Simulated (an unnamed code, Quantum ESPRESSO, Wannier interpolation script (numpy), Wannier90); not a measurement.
## honeycomb sheet of Sb: intrinsic spin Hall effect

How well does honeycomb sheet of Sb turn a charge current into a spin current?

Method: PBE, plane waves, spinors with spin–orbit coupling; Wannier interpolation on the unnamed code's states.

## 1. The structure

The cell holds 2 atoms: 2 Sb. Cell: a = 4.054 Å, b = 4.054 Å, c = 14.500 Å, α = 90.0°, β = 90.0°, γ = 120.0°. own sheet built from covalent radii, 13 A of vacuum; start for a relaxation. Vacuum lies along c.

 

## 2. Coarse relaxation

The built sheet is only a guess, so atoms and in-plane cell are relaxed first, cheaply: no spin–orbit coupling and a coarse mesh. The height of the cell is held.

input.yaml

```yaml
crystal:
  lattice:
    - [4.054035, 0.0, 0.0]
    - [-2.027018, 3.510897, 0.0]
    - [0.0, 0.0, 14.5]
  atoms:
    - { symbol: Sb, position: [0.33333333, 0.66666667, 0.55172414] }
    - { symbol: Sb, position: [0.66666667, 0.33333333, 0.44827586] }
kpoints:
  mp_grid: { grid: [5, 5, 1] }
scf:
  occupations: { method: fermi_dirac, width: 0.05 }
  max_iter: 100
  lower_state_search: "off"
hamiltonian:
  xc: pbe
  pseudopotentials: { kind: paw, paw: { folder: soft_1 } }
relax:
  adjacent_minimum: "off"
  f_tol: 0.05
  max_steps: 40
  cell: { fix: [c, alpha, beta] }
```

On the command line:

```bash
$ dft run input.yaml --threads 4 --pin off --max-ram 10240MiB --backend cpu --events-out ev --progress --plain --runs-dir out
```

Numbers of over 12 decimals in the logs are rounded to 6 here.

Output:

```text
Engine: dft, x86_64-unknown-linux-gnu
Pseudopotentials: kind: paw
Pseudopotential: Sb, paw, valence charge 15, recommended cutoff 420 eV (normal), soft_1/Sb.paw
Functional definition: PBE
  parameter kappa = 0.804
  parameter beta = 0.066725
  exchange = pbe_x(kappa = kappa, mu = beta*pi^2/3)
  correlation = pbe_c(beta = beta)
Crystal: 2 atoms, lattice volume = 206.383 Å³
[...]
--- Relaxed structure (4 steps of the walk, 3 accepted, 1 SCFs on fresh bases) ---
  F+E_penalty+E_count = -12968.94871118 eV   max|allowed force component| = 2.864e-2 eV/Å   (the final SCF, on the basis selected at the relaxed cell)
  cell:  # Å, volume = 214.6920 Å³
    - [4.134839, 2.9442894980760374e-7, 0]
    - [-2.067420, 3.580876, 0]
    - [0, 0, 14.5]
  atoms:
    - { symbol: Sb, position: [0.333333, 0.666667, 0.556199] }
    - { symbol: Sb, position: [0.666667, 0.333333, 0.443801] }
[key lines of the parts left out:]
SCF converged after 6 iterations
Free energy (F): -12968.948711 eV
Fermi energy:    -0.087776 eV
P = ⅓ Tr σ = 0.0035 GPa (0.035 kbar)
```

Run time: 2.5 s. Hardware: 4 threads of Intel Xeon Platinum 8259CL at 2.50GHz (Skylake/Cascade Lake), shared host; peak memory 0.49 GiB.

Step by step:

| step | energy less that of the first step (eV) | largest force component (eV/Å) | pressure (GPa) | volume (Å³) |
| --- | --- | --- | --- | --- |
| 1 | 0.0000 | 1.5430 | 1.68 | 206.38 |
| 2 | 0.1345 | 1.9474 | -1.23 | 208.68 |
| 3 | -0.1303 | 0.2262 | -0.11 | 213.75 |
| 4 | -0.1336 | 0.0284 | 0.00 | 214.69 |
| 5* | -0.1339 | 0.0286 | 0.00 | 214.69 |

Relaxation steps marked * repeat the geometry before them on a plane-wave basis chosen anew for their cell, so energy and pressure can jump there. Relaxation step 2 was tried and not accepted.

The run keeps the 12 symmetry operations that it works with, so distortions that break them were not tested.

| cell as run | before | after | change |
| --- | --- | --- | --- |
| a (Å) | 4.054 | 4.135 | +2.0 % |
| b (Å) | 4.054 | 4.135 | +2.0 % |

The atoms that moved most (Å, along periodic axes as changes of fractional coordinates times the final cell, across vacuum about the mean position):

| atom | dx | dy | dz | length |
| --- | --- | --- | --- | --- |
| Sb1 | 0.000 | 0.000 | 0.065 | 0.065 |
| Sb2 | 0.000 | 0.000 | -0.065 | 0.065 |

Final coordinates:

```
Sb
1.0
     4.13484    0.00000    0.00000
    -2.06742    3.58088    0.00000
     0.00000    0.00000   14.50000
Sb
2
Direct
  0.33333 0.66667 0.55620
  0.66667 0.33333 0.44380
```

## 3. Relaxation

A finer mesh and a tighter force limit carry the relaxation on; a new start also renews the basis for the changed cell.

input.yaml, the sections that differ from step 2:

```yaml
crystal:
  lattice:
    - [4.1348390426, 2.944e-07, 0.0]
    - [-2.0674197763, 3.5808755042, 0.0]
    - [0.0, 0.0, 14.5]
  atoms:
    - { symbol: Sb, position: [0.3333333333, 0.6666666667, 0.5561990088] }
    - { symbol: Sb, position: [0.6666666667, 0.3333333333, 0.4438009912] }
kpoints:
  mp_grid: { grid: [7, 7, 1] }
relax:
  adjacent_minimum: "off"
  f_tol: 0.01
  max_steps: 60
  cell: { fix: [c, alpha, beta] }
# scf, hamiltonian: as in step 2
```

Output:

```text
[...]
Crystal: 2 atoms, lattice volume = 214.692 Å³
Basis set: ecut = 420 eV, 4129 PW (Γ), exchange–correlation on 60×60×200 points (8 copies of the dense FFT grid, shifted against one another)
Bands: 19, of which v1, the nominal top of the filled ones, is band 15 counted from 1 (14 counted from 0)
Symmetry: 12 space group operations
[...]
k-points: 8 of 49
[...]
-0.000000      -0.000283       0.000000
        0.000000       0.000000      -0.000282
  P = ⅓ Tr σ = -0.0003 GPa (-0.003 kbar)
--- Relaxed structure (4 steps of the walk, 3 accepted, 1 SCFs on fresh bases) ---
[...]
cell:  # Å, volume = 213.9329 Å³
    - [4.127523, 2.93903353976593e-7, 0]
    - [-2.063762, 3.574539, 0]
    - [0, 0, 14.5]
  atoms:
    - { symbol: Sb, position: [0.333333, 0.666667, 0.556240] }
    - { symbol: Sb, position: [0.666667, 0.333333, 0.443760] }
[key lines of the parts left out:]
SCF converged after 5 iterations
Free energy (F): -12968.985390 eV
Fermi energy:    -0.147799 eV
```

Run time: 2.8 s. Hardware: 4 threads; peak memory 0.5 GiB; 9 s of CPU time.

The steps of the relaxation:

| step | energy less that of the first step (eV) | largest force component (eV/Å) | pressure (GPa) | volume (Å³) |
| --- | --- | --- | --- | --- |
| 1 | 0.0000 | 0.0125 | -0.04 | 214.69 |
| 2 | -0.0001 | 0.0130 | 0.00 | 214.11 |
| 3 | -0.0001 | 0.0161 | 0.00 | 213.73 |
| 4 | -0.0001 | 0.0000 | 0.00 | 213.93 |
| 5* | -0.0001 | 0.0000 | 0.00 | 213.93 |

Relaxation steps marked * repeat the geometry before them on a plane-wave basis chosen anew for their cell, so energy and pressure can jump there. Relaxation step 3 was tried and not accepted.

The run keeps the 12 symmetry operations that it works with, so distortions that break them were not tested.

| cell as run | before | after | change |
| --- | --- | --- | --- |
| a (Å) | 4.135 | 4.128 | -0.2 % |
| b (Å) | 4.135 | 4.128 | -0.2 % |

The relaxed structure:

```
Sb
1.0
     4.12752    0.00000    0.00000
    -2.06376    3.57454    0.00000
     0.00000    0.00000   14.50000
Sb
2
Cartesian
  0.0000 2.3830 8.0655
  2.0638 1.1915 6.4345
```

## 4. SCF on spinors

A spin Hall current needs spin–orbit coupling here, so the states are spinors from the start. The run fixes the density and the energy scale for the windows of the Wannier step. A path through the zone is solved too, as a test for the model.

input.yaml

```yaml
crystal:
  lattice:
    - [4.1275227164, 2.939e-07, 0.0]
    - [-2.0637616127, 3.5745393801, 0.0]
    - [0.0, 0.0, 14.5]
  atoms:
    - { symbol: Sb, position: [0.3333333333, 0.6666666667, 0.5562398215] }
    - { symbol: Sb, position: [0.6666666667, 0.3333333333, 0.4437601785] }
kpoints:
  mp_grid: { grid: [6, 6, 1] }
  band_path:
    path:
      - [0.0, 0.0, 0.0]
      - [0.5, 0.0, 0.0]
      - [0.3333333333, 0.3333333333, 0.0]
      - [0.0, 0.0, 0.0]
    npoints: 15
scf:
  occupations: { method: fermi_dirac, width: 0.05 }
  n_extra_bands: 8
  max_iter: 120
  lower_state_search: "off"
hamiltonian:
  xc: pbe
  pseudopotentials: { kind: paw_fr, paw: { folder: soft_1 } }
magnetization:
  noncollinear: true
  spin_orbit: true
output:
  write_bands: true
  eigenvalues: true
checkpoint:
  write: ck
```

Output:

```text
[...]
non-collinear run that drives no moment, with spin-orbit: no starting moment large enough to seed its density (crystal.atoms[].spin), no starting occupations that ask for one, no magnetisation constraint and no magnetic field, so the semilocal B_xc is pinned to zero
Crystal: 2 atoms, lattice volume = 213.933 Å³
Basis set: ecut = 420 eV, 4105 PW (Γ)
Bands: 38, of which v1, the nominal top of the filled ones, is band 30 counted from 1 (29 counted from 0)
Symmetry: 12 space group operations + 12 with time reversal
[...]
k-points: 7 of 36
Projection manifold: j_resolved (fully-relativistic pseudo-atomic orbitals)
[...]
SCF iter   1: F=—  HF=-12973.828271 eV  |F-HF|=—  |Δ(HF+E_count)|=         —  Δρ=1.04e-2  dr2=2.41e-1  dr2_m=0.00e0 (ungated)  ethr=7.94e-4  |M|=0.00e0 ∫|m|=0.00e0 μB  |m|>n=0.0e0 m-floor=0.0e0 τ_xc=0.0e0  β_m=0.30  ⟨swp⟩=1.6  Hψ=963  notcnv=0
[...]
spin=Noncollinear: Resta preconditioning applied to the charge; magnetization (m_x, m_y, m_z) channels mix plain (no charge-response kernel on spin).
SCF iter   2: F=—  HF=-12973.812261 eV  |F-HF|=—  |Δ(HF+E_count)|=   1.60e-2  Δρ=7.58e-3  dr2=1.27e-1  dr2_m=0.00e0 (ungated)  ethr=7.94e-4  |M|=0.00e0 ∫|m|=0.00e0 μB  |m|>n=0.0e0 m-floor=0.0e0 τ_xc=0.0e0  β_m=0.65  ⟨swp⟩=1.6  Hψ=138  notcnv=0
[...]
SCF iter   7: F=-12973.799095 eV  HF=-12973.799095 eV  |F-HF|=2.08e-8  |Δ(HF+E_count)|=   4.14e-7  Δρ=2.78e-6  dr2=1.42e-8  dr2_m=0.00e0 (ungated)  ethr=3.33e-10  |M|=0.00e0 ∫|m|=0.00e0 μB  |m|>n=0.0e0 m-floor=0.0e0 τ_xc=0.0e0  ⟨swp⟩=9.3  Hψ=471  notcnv=0
SCF 1 converged in 7 iterations: F = -12973.799095 eV  dr2 = 1.42e-8
[...]
NSCF: frozen V_eff on 46 k-points
SCF converged after 7 iterations
Magnetization: |M| = 0.0000 μB,  M = (+0.0000, +0.0000, +0.0000) μB
Absolute magnetization: 0.0000 μB (∫|m|)
  site 0: m = (+0.0000, +0.0000, +0.0000) μB, |m| = 0.0000 μB  (R = 1.19 Å)
  site 1: m = (+0.0000, +0.0000, +0.0000) μB, |m| = 0.0000 μB  (R = 1.19 Å)
Free energy (F): -12973.799095 eV
[...]
Internal energy: -12973.799091 eV  (E = F + TS)
E sigma→0 (E₀):  -12973.799093 eV
Entropy (-TS):   -0.000004 eV (-0.002 meV/atom)
Fermi energy:    -0.025637 eV
[...]
--- Band table (eV; the first three rows and the last of 7) ---
  k-point 0: bands = [... 26 lower, -0.8448, -0.8448, -0.5070, -0.5070, 0.7439, 0.7439, 1.8060, 1.8060, ... 4 higher]
  k-point 1: bands = [... 26 lower, -1.4740, -1.4740, -1.0676, -1.0676, 0.9869, 0.9869, 2.4092, 2.4092, ... 4 higher]
  k-point 2: bands = [... 26 lower, -2.1239, -2.1239, -1.5077, -1.5077, 0.5456, 0.5456, 2.3193, 2.3193, ... 4 higher]
  k-point 6: bands = [... 26 lower, -2.6322, -2.6322, -2.4531, -2.4531, 0.7844, 0.7844, 2.7635, 2.7635, ... 4 higher]
```

It took 10 s on 4 threads; peak memory 0.88 GiB; 38 s of CPU time.

The column dr2 measures how far the density is from self-consistency, as an energy; F and HF (Harris–Foulkes) agree once it is small.

Numbers from this step:

- Fermi energy: -0.02564 eV
- gap, the smaller of mesh and path: 1.034 eV

The run, held to time reversal, converged; its Fermi energy lies at -0.03 eV on this program's zero.

## 5. Topological invariants

The run restarts from the converged density, follows the filled states over planes of the zone, and reads parities where the symmetry of the state allows it.

input.yaml, the sections that differ from step 4:

```yaml
kpoints:
  mp_grid: { grid: [6, 6, 1] }
checkpoint:
  read: ck
output:
  topological_invariants: true
# crystal, scf, hamiltonian, magnetization: as in step 4
```

Output:

```text
[...]
Crystal: 2 atoms, lattice volume = 213.933 Å³
Basis set: ecut = 420 eV, 4105 PW (Γ)
Bands: 38, of which v1, the nominal top of the filled ones, is band 30 counted from 1 (29 counted from 0)
[... 1 set-up line left out ...]
[...]
k-points: 7 of 36
[...]
--- Topological invariants of the lowest 30 bands, as many as the electrons (of this functional, at the state reached) ---
  two sampled axes: the sheet's index is ν = 0
  bands 30 and 31 are separated throughout the plane, as estimated from the states at the SCF's k-points
  smallest direct gap kept (no minimum is searched for): 1.2509 eV, known to 3.0e-4 eV, at k = (0.0000, 0.0000, 0.0000) in reciprocal vectors
  plane       ν
  k3 = 0      0
[key lines of the parts left out:]
Converged-ψ floor refinement (derivative, response, wavefunction or occupation consumer): ⟨swp⟩=6.9  Hψ=1092  notcnv=0
SCF converged after 3 iterations
Magnetization: |M| = 0.0000 μB,  M = (+0.0000, +0.0000, +0.0000) μB
Free energy (F): -12973.799095 eV
Fermi energy:    -0.025679 eV
```

The job ended after 8.3 s (4 threads; peak memory 0.92 GiB).

Planes of the zone:

| normal | place | result |
| --- | --- | --- |
| b3 | centre | ν = 0 |

Odd-parity filled bands at the time-reversal-invariant points:

| k | odd bands |
| --- | --- |
| (0.0, 0.0, 0.0) | 12 |
| (0.0, 0.5, 0.0) | 16 |
| (0.5, 0.0, 0.0) | 16 |
| (0.5, 0.5, 0.0) | 16 |

The Z₂ index is 0: no edge states are protected by time reversal.

## 6. Overlaps and projections

Hall sums need up to millions of k-points, far too many to solve directly. Wannier functions carry the Hamiltonian from a coarse mesh to any point. States in the frozen window are kept exactly on the mesh, and the wide outer window gives the s and p orbitals states to project on.

Trial orbitals: Sb 5s and Sb 5p (16 spinor functions). The windows are counted from 0.01 eV, midway between the highest filled and the lowest empty state of the run before: outer to 10.0 eV above it, frozen to 1.9 eV.

input.yaml: that of step 5 with these lines changed.

```diff
@@ -24,2 +24,6 @@
 output:
-  topological_invariants: true
+  wannier:
+    kmesh: [4, 4, 1]
+    projections: [{ species: Sb, l: s, shell: 5 }, { species: Sb, l: p, shell: 5 }]
+    seedname: w
+    disentanglement: { window: [-12.12, 10.01], frozen_window: [-12.12, 1.91] }
```

Output:

```text
[...]
Crystal: 2 atoms, lattice volume = 213.933 Å³
Basis set: ecut = 420 eV, 4105 PW (Γ)
Bands: 38, of which v1, the nominal top of the filled ones, is band 30 counted from 1 (29 counted from 0)
[... 1 set-up line left out ...]
[...]
k-points: 7 of 36
Projection manifold: j_resolved (fully-relativistic pseudo-atomic orbitals)
[...]
SCF iter   3: F=-12973.799095 eV  HF=-12973.799095 eV  |F-HF|=8.94e-9  |Δ(HF+E_count)|=   5.56e-9  Δρ=1.55e-6  dr2=4.54e-9  dr2_m=0.00e0 (ungated)  ethr=2.70e-11  |M|=0.00e0 ∫|m|=0.00e0 μB  |m|>n=0.0e0 m-floor=0.0e0 τ_xc=0.0e0  ⟨swp⟩=1.0  Hψ=304  notcnv=0
SCF 1 converged in 3 iterations: F = -12973.799095 eV  dr2 = 4.54e-9
[...]
WARN: eigensolver did not converge in 7 slots of this pass, the one above among them; of largest residual over every band (k=5): 2 band(s) unlocked (lowest unlocked band 36, counted from 0; max residual 2.21e-2 eV among the unlocked bands, 2.21e-2 eV over every band); of lowest unlocked band (k=0): band 36
the Wannier pass solved 7 of the 16 points of its mesh, and has the states at the others by symmetry: states obtained by the crystal's operations at points that were solved too leave a residual of 2.57e-13 eV (read by the count's bands and the next), within 1.11e-5 eV
[...]
SCF converged after 3 iterations
Magnetization: |M| = 0.0000 μB,  M = (+0.0000, +0.0000, +0.0000) μB
Absolute magnetization: 0.0000 μB (∫|m|)
  site 0: m = (+0.0000, +0.0000, +0.0000) μB, |m| = 0.0000 μB  (R = 1.19 Å)
  site 1: m = (+0.0000, +0.0000, +0.0000) μB, |m| = 0.0000 μB  (R = 1.19 Å)
Free energy (F): -12973.799095 eV
[...]
Internal energy: -12973.799091 eV  (E = F + TS)
E sigma→0 (E₀):  -12973.799093 eV
Entropy (-TS):   -0.000004 eV (-0.002 meV/atom)
Fermi energy:    -0.025679 eV
[...]
--- Band table (eV; the first three rows and the last of 7) ---
  k-point 0: bands = [... 26 lower, -0.8449, -0.8449, -0.5070, -0.5070, 0.7439, 0.7439, 1.8060, 1.8060, ... 4 higher]
  k-point 1: bands = [... 26 lower, -1.4741, -1.4741, -1.0676, -1.0676, 0.9869, 0.9869, 2.4091, 2.4091, ... 4 higher]
  k-point 2: bands = [... 26 lower, -2.1240, -2.1240, -1.5077, -1.5077, 0.5455, 0.5455, 2.3193, 2.3193, ... 4 higher]
  k-point 6: bands = [... 26 lower, -2.6323, -2.6323, -2.4531, -2.4531, 0.7844, 0.7844, 2.7634, 2.7634, ... 4 higher]
```

Run time: 14 s. Hardware: 4 threads; peak memory 0.89 GiB; 51 s of CPU time.

The run warns that some states missed the solver's threshold; the test on the path below shows whether that reached the model.

The run wrote the overlaps, projections and energies for the next step.

## 7. Berry-phase sums

Now the model is summed over the zone. Several meshes show the convergence; the finer ones use the symmetry of the state to skip equivalent points.

A script picks the subspace from the projections, lowers the spread by a short descent, and takes spin and orbital operators from the orthonormalised projections. Pairs of states closer than 0.02 eV are damped in the spin and orbital sums (the key broadening serves the optics alone). Meshes are rounded to multiples of the Wannier mesh, and the results are averaged over the point group, which imposes its zeros and equalities. The tops of the windows are set anew from the energies on the Wannier mesh. The cell holds 14.5 Å along the normal, vacuum included. Logs give S/cm of that cell; tables and results give the sheet's conductance, and components with a current or field along the normal have no meaning.

berry.in

```
seed = w
model = projections
fermi_energy = 0.01021
temperature = 100
threads = 4
meshes = 44 44 1  96 96 1  148 148 1
reduce_mesh = true
outer_window = -12.12 9.17
frozen_window = -12.12 2.17
subspace_iterations = 15
spread_steps = 150
start = atomic
broadening = 0.1
bands_file = bands.tsv
path = 0 0 0  0.5 0 -0  0.33333333 0.33333333 -0  0 0 0
check_window = 2.02
```

On the command line:

```bash
$ python berry.py berry.in
```

Output:

```text
Wannier interpolation of Berry-phase quantities

 bands 58, functions 16, k-points 16 (4 4 1), neighbours 8
 states in the outer window: 32 to 36; frozen: 12 to 14
 subspace: Omega_I = 27.2700 A^2 after 15 iterations; least singular value of the projections 5.82e-01; spread descent 65 steps; share on the trial orbitals 0.9856
 total spread 34.1384 A^2
   n      centre (A)                     spread (A^2)
   1    0.0000    2.4267    7.4005     1.9756
   2    0.0000    2.4267    7.4005     1.9756
   3    2.0637    1.1478    7.0995     1.9756
   4    2.0637    1.1478    7.0995     1.9756
   5    0.0001    2.9582    8.5190     1.9219
   6    0.0001    2.9582    8.5190     1.9219
[...]
sums are averaged over 24 operations of the point group (12 with time reversal)

 bands on the path within 2.02 eV of the Fermi level: miss against the run's own, r.m.s. 79.5 meV, largest 338 meV (475 levels)
 model ready after 1 s

 anomalous Hall conductivity at the Fermi level (S/cm)
   mesh            T = 0: yz          zx          xy    |  T: yz          zx          xy       seconds   points summed
   44   44    1          0.0         0.0         0.0  |         0.0         0.0         0.0       0.4      1936
   96   96    1          0.0         0.0         0.0  |         0.0         0.0         0.0       0.2       976
  148  148    1          0.0         0.0         0.0  |         0.0         0.0         0.0       0.5      2128
 mesh 44 44 1: spin Hall z:xy x:yz y:zx       4.9       2.2       2.4; orbital     -33.4       8.1       6.8; Nernst   0.000   0.000   0.000
 mesh 96 96 1: spin Hall z:xy x:yz y:zx       4.9       2.2       2.2; orbital     -32.6       7.9       8.6; Nernst   0.000   0.000   0.000
 mesh 148 148 1: spin Hall z:xy x:yz y:zx       4.9       2.2       2.2; orbital     -32.6       7.9       8.6; Nernst   0.000   0.000   0.000
 largest part removed by the averaging on the shifted mesh 44 44 1 (noise of model and mesh): ahc 0, shc 0, ohc 6

 at the Fermi level, T = 100 K: states below 10.000, density of states 0.000 /eV a cell
[...]
plasma energies xx yy zz (eV):    0.000    0.000    0.000
[...]
spin Hall conductivity ((hbar/e) S/cm); rows current, columns field
   x         0.4        0.0        0.0
             0.0       -0.4        2.2
             0.0       -2.2        0.0
   y         0.0       -0.4       -2.2
            -0.4        0.0        0.0
             2.2        0.0        0.0
   z         0.0        4.9        0.0
            -4.9        0.0        0.0
             0.0        0.0        0.0
 orbital (atom-centred) Hall conductivity ((hbar/e) S/cm); rows current, columns field
   x       -38.8        0.0        0.0
             0.0       38.8        7.9
             0.0       -8.6        0.0
   y         0.0       38.8       -7.9
            38.8        0.0        0.0
             8.6        0.0        0.0
   z         0.0      -32.6        0.0
            32.6        0.0        0.0
             0.0        0.0        0.0
[...]
done after 2 s
```

Elapsed: 2.3 s, on 4 threads; peak memory 0.1 GiB.

The model misses the run's bands near the Fermi energy by more than 50 meV r.m.s. or 400 meV, so its sums are not taken as properties.

Numbers from this step:

| Property | Result |
| --- | --- |
| least singular value of the projections | 0.5823 |
| miss along the path near the Fermi energy, r.m.s. | 0.07946 eV |
| miss along the path near the Fermi energy, largest | 0.3383 eV |

## 8. Results

```
Hall conductivities : none obtained
```

What this shows: No Hall value is taken from this chain: the model missed its limits, as told above.

[Logs and program files are shortened in this print: banners, set-up blocks, solver, clock and traceback lines can be left out without a mark of their own.]

[Logs are printed without paths, hosts, clocks, repeated set-up lines and the standing remarks that a program may print on its own settings, such as how far it seeks lower states.]

[Hosts, paths, dates, database ids (printed as entryN), source tags and the programs' standing remarks are cut or masked in the printed files.]

[Where a cell is said to come from a database of computed structures, the database is the Materials Project.]

[Lattice constants of own cells that a recipe calls measured were typed without a cited source.]

[This study's Quantum ESPRESSO runs used version 7.5.]
